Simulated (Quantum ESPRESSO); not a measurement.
# Ca2Si (Fm-3m): modes at Γ and the response to a field

Aim: the zone-centre modes of Ca2Si (Fm-3m).

Main program and level: Quantum ESPRESSO 7.5; DFT LDA, scalar-relativistic, plane waves, GBRV ultrasoft pseudopotentials.

**1. Set-up**

The structure is cubic, space group Fm-3m (No. 225). The conventional cell has a = 7.170 Å, b = 7.170 Å, c = 7.170 Å, α = 90.00°, β = 90.00°, γ = 90.00°. Nearest to Ca lie 4 Si at 3.10 Å. Nearest to Si lie 8 Ca at 3.10 Å. Farther neighbours are not listed.

Coordinates:

```cif
data_structure
_symmetry_space_group_name_H-M 'P 1'
_symmetry_Int_Tables_number 1
_cell_length_a 5.0703
_cell_length_b 5.0703
_cell_length_c 5.0703
_cell_angle_alpha 60.000
_cell_angle_beta 60.000
_cell_angle_gamma 60.000
_cell_volume 92.17
loop_
_atom_site_label
_atom_site_type_symbol
_atom_site_fract_x
_atom_site_fract_y
_atom_site_fract_z
_atom_site_occupancy
Ca1 Ca 0.25000 0.25000 0.25000 1
Ca2 Ca 0.75000 0.75000 0.75000 1
Si3 Si 0.00000 0.00000 0.00000 1
```

**2. A probe with smearing**

A cheap run with smearing and empty bands tells whether the crystal has a gap, which decides between fixed occupations and smearing later on.

probe.in

```
&control
   calculation = 'scf'
   prefix = 'x'
   outdir = './tmp'
   pseudo_dir = './pseudo'
   tprnfor = .true.
   tstress = .true.
   verbosity = 'high'
/
&system
   ibrav = 0
   nat = 3
   ntyp = 2
   ecutwfc = 50.0
   ecutrho = 400.0
   occupations = 'smearing'
   smearing = 'gaussian'
   degauss = 0.01
/
&electrons
   conv_thr = 1.0d-07
   mixing_beta = 0.7
   electron_maxstep = 100
/
ATOMIC_SPECIES
 Ca     40.0780  Ca.upf
 Si     28.0850  Si.upf
CELL_PARAMETERS angstrom
    -3.585232820    0.000000000    3.585232820
     0.000000000    3.585232820    3.585232820
    -3.585232820    3.585232820    0.000000000
ATOMIC_POSITIONS crystal
 Ca     0.250000000   0.250000000   0.250000000
 Ca     0.750000000   0.750000000   0.750000000
 Si     0.000000000   0.000000000   0.000000000
K_POINTS automatic
 4 4 4 0 0 0
```

Started as:

```bash
OMP_NUM_THREADS=1 mpirun -n 4 pw.x -nk 4 -in probe.in > probe.out
```

The log of the run:

```text
[banners, grids, parts of the stress and lines that vanish by symmetry left out]
Program PWSCF v.7.5
     Message from routine setup:
     using ibrav=0 with symmetry is DISCOURAGED, use correct ibrav instead
[...]
kinetic-energy cutoff     =      50.0000  Ry
     charge density cutoff     =     400.0000  Ry
     scf convergence threshold =      1.0E-07
[...]
Exchange-correlation= SLA  PZ   NOGX NOGC
                           (   1   1   0   0   0   0   0)
[...]
48 Sym. Ops., with inversion, found
[...]
(     0          1          0      )
                  (     0          0          1      )
[...]
(  0.0000000  1.0000000  0.0000000 )
                  ( -0.0000000 -0.0000000  1.0000000 )
[...]
(     1          0         -1      )
                  (     0          0         -1      )
[...]
(     0          1         -1      )
                  (     0          1          0      )
[...]
( -1.0000000  0.0000000  0.0000000 )
                  (  0.0000000  1.0000000 -0.0000000 )
[...]
number of k points=     8  Gaussian smearing, width (Ry)=  0.0100
[...]
End of self-consistent calculation
[...]
the Fermi energy is     5.1956 ev
!    total energy              =    -159.54906702 Ry
[...]
convergence has been achieved in   7 iterations
[...]
atom    1 type  1   force =    -0.00000000    0.00000000   -0.00000000
     atom    2 type  1   force =    -0.00000000    0.00000000    0.00000000
     atom    3 type  2   force =    -0.00000000   -0.00000000   -0.00000000
[...]
Total force =     0.000000     Total SCF correction =     0.000000
[...]
total   stress  (Ry/bohr**3)                   (kbar)     P=      -26.76
[...]
XML data file, charge density, pseudopotentials, collected wavefunctions

   JOB DONE.
```

Wall time 7.2 s (4 MPI ranks of Intel Xeon Platinum 8488C (Sapphire Rapids), shared host); 28 s of CPU time.

This step gave:

- volume per atom: 30.72 Å³
- pressure: -2.676 GPa
- gap on the k-mesh: 0.5006 eV

A gap of 0.50 eV opens on this mesh, so the crystal is taken as an insulator; the start stands at -2.7 GPa.

**3. Relaxing the cell and atoms**

The relaxation runs at a cutoff a fifth above that of the response, since stress converges more slowly with the basis than frequencies do. Forces and stress are brought to rest with tight thresholds.

relax.in

```
&control
   calculation = 'vc-relax'
   prefix = 'x'
   outdir = './tmp'
   pseudo_dir = './pseudo'
   tprnfor = .true.
   tstress = .true.
   forc_conv_thr = 2.0d-05
   etot_conv_thr = 1.0d-07
   nstep = 40
/
&system
   ibrav = 0
   nat = 3
   ntyp = 2
   ecutwfc = 60
   ecutrho = 480.0
   occupations = 'fixed'
   nbnd = 14
/
&electrons
   conv_thr = 1.0d-11
   mixing_beta = 0.7
   electron_maxstep = 100
/
&ions
/
&cell
   press_conv_thr = 0.2
/
ATOMIC_SPECIES
 Ca     40.0780  Ca.upf
 Si     28.0850  Si.upf
CELL_PARAMETERS angstrom
    -3.585232820    0.000000000    3.585232820
     0.000000000    3.585232820    3.585232820
    -3.585232820    3.585232820    0.000000000
ATOMIC_POSITIONS crystal
 Ca     0.250000000   0.250000000   0.250000000
 Ca     0.750000000   0.750000000   0.750000000
 Si     0.000000000   0.000000000   0.000000000
K_POINTS automatic
 8 8 8 0 0 0
```

Started as:

```bash
OMP_NUM_THREADS=1 mpirun -n 4 pw.x -nk 4 -in relax.in > relax.out
```

The log of the run:

```text
[banners, grids, parts of the stress and lines that vanish by symmetry left out]
[banner, memory and clock lines left out]
Program PWSCF v.7.5

[...]
kinetic-energy cutoff     =      60.0000  Ry
     charge density cutoff     =     480.0000  Ry
     scf convergence threshold =      1.0E-11
[...]
energy convergence thresh.=      1.0E-07
     force convergence thresh. =      2.0E-05
     press convergence thresh. =      2.0E-01
     Exchange-correlation= SLA  PZ   NOGX NOGC
                           (   1   1   0   0   0   0   0)
[...]
48 Sym. Ops., with inversion, found
[...]
number of k points=    29
[...]
End of self-consistent calculation
[...]
highest occupied, lowest unoccupied level (ev):     4.9120    5.4224
!    total energy              =    -159.55021820 Ry
[...]
convergence has been achieved in  12 iterations
[...]
atom    1 type  1   force =     0.00000000   -0.00000000   -0.00000000
     atom    2 type  1   force =    -0.00000000    0.00000000    0.00000000
     atom    3 type  2   force =    -0.00000000    0.00000000   -0.00000000
     Total force =     0.000000     Total SCF correction =     0.000000
[...]
total   stress  (Ry/bohr**3)                   (kbar)     P=      -26.22
[...]
number of bfgs steps    =   0
[...]
CELL_PARAMETERS (angstrom)
[...]
ATOMIC_POSITIONS (crystal)
Ca               0.2500000000        0.2500000000        0.2500000000
Ca               0.7500000000        0.7500000000        0.7500000000
Si              -0.0000000000       -0.0000000000        0.0000000000
[...]
New effective cutoffs (rho, wfc):  484.22   60.54
[...]
End of self-consistent calculation
[...]
highest occupied, lowest unoccupied level (ev):     5.0222    5.5136
!    total energy              =    -159.55156716 Ry
[...]
convergence has been achieved in   9 iterations
[...]
atom    1 type  1   force =    -0.00000000    0.00000000    0.00000000
     atom    2 type  1   force =     0.00000000   -0.00000000   -0.00000000
     atom    3 type  2   force =    -0.00000000   -0.00000000    0.00000000
     Total force =     0.000000     Total SCF correction =     0.000000
[...]
total   stress  (Ry/bohr**3)                   (kbar)     P=      -21.89
[...]
number of bfgs steps    =   1
[...]
WARNING: bfgs curvature condition failed, Theta= 0.967
[...]
CELL_PARAMETERS (angstrom)
[...]
ATOMIC_POSITIONS (crystal)
Ca               0.2500000000        0.2500000000        0.2500000000
[...]
New effective cutoffs (rho, wfc):  490.79   61.36
[...]
End of self-consistent calculation
[...]
highest occupied, lowest unoccupied level (ev):     5.1917    5.6533
!    total energy              =    -159.55309724 Ry
[...]
convergence has been achieved in  11 iterations
[...]
atom    1 type  1   force =     0.00000000    0.00000000    0.00000000
     atom    2 type  1   force =     0.00000000   -0.00000000   -0.00000000
     atom    3 type  2   force =     0.00000000    0.00000000   -0.00000000
     Total force =     0.000000     Total SCF correction =     0.000000
[...]
total   stress  (Ry/bohr**3)                   (kbar)     P=      -14.88
[...]
number of bfgs steps    =   2
[...]
CELL_PARAMETERS (angstrom)
[...]
ATOMIC_POSITIONS (crystal)
[...]
New effective cutoffs (rho, wfc):  503.57   62.96
[...]
End of self-consistent calculation
[...]
highest occupied, lowest unoccupied level (ev):     5.5263    5.9271
!    total energy              =    -159.55426091 Ry
[...]
convergence has been achieved in   9 iterations
[...]
atom    1 type  1   force =    -0.00000000   -0.00000000   -0.00000000
     atom    2 type  1   force =    -0.00000000   -0.00000000    0.00000000
     atom    3 type  2   force =     0.00000000    0.00000000    0.00000000
     Total force =     0.000000     Total SCF correction =     0.000000
[...]
total   stress  (Ry/bohr**3)                   (kbar)     P=        0.18
[...]
number of bfgs steps    =   4
[...]
CELL_PARAMETERS (angstrom)
[...]
ATOMIC_POSITIONS (crystal)
[...]
New effective cutoffs (rho, wfc):  503.42   62.94
[...]
End of self-consistent calculation
[...]
highest occupied, lowest unoccupied level (ev):     5.5224    5.9240
!    total energy              =    -159.55426106 Ry
[...]
convergence has been achieved in   5 iterations
[...]
atom    1 type  1   force =    -0.00000000    0.00000000   -0.00000000
     atom    2 type  1   force =     0.00000000   -0.00000000   -0.00000000
     atom    3 type  2   force =    -0.00000000    0.00000000   -0.00000000
     Total force =     0.000000     Total SCF correction =     0.000000
[...]
total   stress  (Ry/bohr**3)                   (kbar)     P=       -0.00
[...]
number of bfgs steps    =   5
[...]
small trust_radius: resetting bfgs history
[...]
CELL_PARAMETERS (angstrom)
[...]
ATOMIC_POSITIONS (crystal)
[...]
New effective cutoffs (rho, wfc):  503.42   62.94
[...]
End of self-consistent calculation
[...]
highest occupied, lowest unoccupied level (ev):     5.5224    5.9240
!    total energy              =    -159.55426106 Ry
[...]
convergence has been achieved in   1 iterations
[...]
atom    1 type  1   force =     0.00000000    0.00000000    0.00000000
     atom    2 type  1   force =     0.00000000   -0.00000000    0.00000000
     atom    3 type  2   force =    -0.00000000   -0.00000000   -0.00000000
     Total force =     0.000000     Total SCF correction =     0.000000
[...]
total   stress  (Ry/bohr**3)                   (kbar)     P=       -0.00
[...]
bfgs converged in   7 scf cycles and   6 bfgs steps
[...]
End of BFGS Geometry Optimization
     Final enthalpy           =    -159.5542610586 Ry
     File ./tmp/x.bfgs deleted, as requested
[...]
CELL_PARAMETERS (angstrom)
[...]
ATOMIC_POSITIONS (crystal)
[...]
Ca               0.7500000000        0.7500000000        0.7500000000
Si              -0.0000000000       -0.0000000000        0.0000000000
[...]
Final scf calculation at the relaxed structure.
[...]
kinetic-energy cutoff     =      60.0000  Ry
     charge density cutoff     =     480.0000  Ry
     scf convergence threshold =      1.0E-13
[...]
press convergence thresh. =      2.0E-01
     Exchange-correlation= SLA  PZ   NOGX NOGC
                           (   1   1   0   0   0   0   0)
[...]
48 Sym. Ops., with inversion, found
[...]
number of k points=    29
[...]
c_bands:  1 eigenvalues not converged
[...]
End of self-consistent calculation
[...]
highest occupied, lowest unoccupied level (ev):     5.5224    5.9240
!    total energy              =    -159.55425044 Ry
[...]
convergence has been achieved in  12 iterations
[...]
atom    1 type  1   force =    -0.00000000   -0.00000000    0.00000000
     atom    2 type  1   force =     0.00000000   -0.00000000   -0.00000000
     atom    3 type  2   force =    -0.00000000   -0.00000000    0.00000000
     Total force =     0.000000     Total SCF correction =     0.000000
[...]
total   stress  (Ry/bohr**3)                   (kbar)     P=        0.03
[...]
XML data file, charge density, pseudopotentials, collected wavefunctions
```

It took 99 s on 4 MPI ranks; 6.6 min of CPU time.

Relaxation path:

```tsv
step	energy less that of the first step (eV)	largest force (eV/Å)	pressure (GPa)	volume (Å³)
1	0.0000	0.0000	-2.62	92.17
2	-0.0184	0.0000	-2.19	90.94
3	-0.0392	0.0000	-1.49	89.12
4	-0.0544	0.0000	-0.31	86.44
5	-0.0550	0.0000	0.02	85.75
6	-0.0550	0.0000	0.00	85.79
7	-0.0550	0.0000	0.00	85.79
8	-0.0549	0.0000	0.00	85.79
```

```tsv
conventional cell, symmetrised	before	after	change
a (Å)	7.170	7.001	-2.4 %
b (Å)	7.170	7.001	-2.4 %
c (Å)	7.170	7.001	-2.4 %
volume (Å³/atom)	30.72	28.60	-6.9 %
```

The relaxed structure:

```cif
data_structure
_symmetry_space_group_name_H-M 'P 1'
_symmetry_Int_Tables_number 1
_cell_length_a 4.9505
_cell_length_b 4.9505
_cell_length_c 4.9505
_cell_angle_alpha 60.000
_cell_angle_beta 60.000
_cell_angle_gamma 60.000
_cell_volume 85.79
loop_
_atom_site_label
_atom_site_type_symbol
_atom_site_fract_x
_atom_site_fract_y
_atom_site_fract_z
_atom_site_occupancy
Ca1 Ca 0.25000 0.25000 0.25000 1
Ca2 Ca 0.75000 0.75000 0.75000 1
Si3 Si 0.00000 0.00000 0.00000 1
```

The last row of the table of steps is pw.x's closing run on a basis chosen anew for the final cell, so its energy can jump.

Read from the output:

| Quantity | Value |
| --- | --- |
| volume per atom | 28.60 Å³ |
| pressure | 0.003000 GPa |
| gap on the k-mesh | 0.4016 eV |

The volume changes by -6.9 % from the cell with which this run began.

**4. Self-consistent run for the response**

Perturbation theory inherits every error of the wavefunctions, so the threshold is set near the limit of the arithmetic. With a gap, occupations are fixed, which also allows the response to an electric field.

scf.in

```
&control
   calculation = 'scf'
   prefix = 'x'
   outdir = './tmp'
   pseudo_dir = './pseudo'
   tprnfor = .true.
   tstress = .true.
/
&system
   ibrav = 0
   nat = 3
   ntyp = 2
   ecutwfc = 50.0
   ecutrho = 400.0
   occupations = 'fixed'
   nbnd = 14
/
&electrons
   conv_thr = 1.0d-12
   mixing_beta = 0.7
   electron_maxstep = 100
/
ATOMIC_SPECIES
 Ca     40.0780  Ca.upf
 Si     28.0850  Si.upf
CELL_PARAMETERS angstrom
    -3.500511441    0.000000000    3.500511441
     0.000000000    3.500511441    3.500511441
    -3.500511441    3.500511441    0.000000000
ATOMIC_POSITIONS crystal
 Ca     0.250000000   0.250000000   0.250000000
 Ca     0.750000000   0.750000000   0.750000000
 Si     0.000000000   0.000000000   0.000000000
K_POINTS automatic
 8 8 8 0 0 0
```

Started as:

```bash
OMP_NUM_THREADS=1 mpirun -n 4 pw.x -nk 4 -in scf.in > scf.out
```

The log of the run:

```text
[banners, grids, parts of the stress and lines that vanish by symmetry left out]
[banner, memory and clock lines left out]
Program PWSCF v.7.5

[...]
kinetic-energy cutoff     =      50.0000  Ry
     charge density cutoff     =     400.0000  Ry
     scf convergence threshold =      1.0E-12
[...]
Exchange-correlation= SLA  PZ   NOGX NOGC
                           (   1   1   0   0   0   0   0)
[...]
48 Sym. Ops., with inversion, found
[...]
number of k points=    29
[...]
End of self-consistent calculation
[...]
highest occupied, lowest unoccupied level (ev):     5.5225    5.9240
!    total energy              =    -159.55419080 Ry
[...]
convergence has been achieved in  12 iterations
[...]
atom    1 type  1   force =     0.00000000    0.00000000   -0.00000000
     atom    2 type  1   force =     0.00000000    0.00000000   -0.00000000
     atom    3 type  2   force =     0.00000000    0.00000000    0.00000000
     Total force =     0.000000     Total SCF correction =     0.000000
[...]
total   stress  (Ry/bohr**3)                   (kbar)     P=       -0.09
[...]
XML data file, charge density, pseudopotentials, collected wavefunctions
```

It took 14 s on 4 MPI ranks.

Read from the output:

```
pressure          : -0.009 GPa
gap on the k-mesh : 0.4015 eV
```

The cell stands at -0.009 GPa, close enough for phonons.

(Continued in part 2 of 4.)

[Host names and launcher messages were left out of these logs when they were recorded.]

[Logs are printed without paths, hosts, clocks, repeated set-up lines and the standing remarks that a program may print on its own settings, such as how far it seeks lower states.]

[Hosts, paths, dates, database ids (printed as entryN), source tags and the programs' standing remarks are cut or masked in the printed files.]
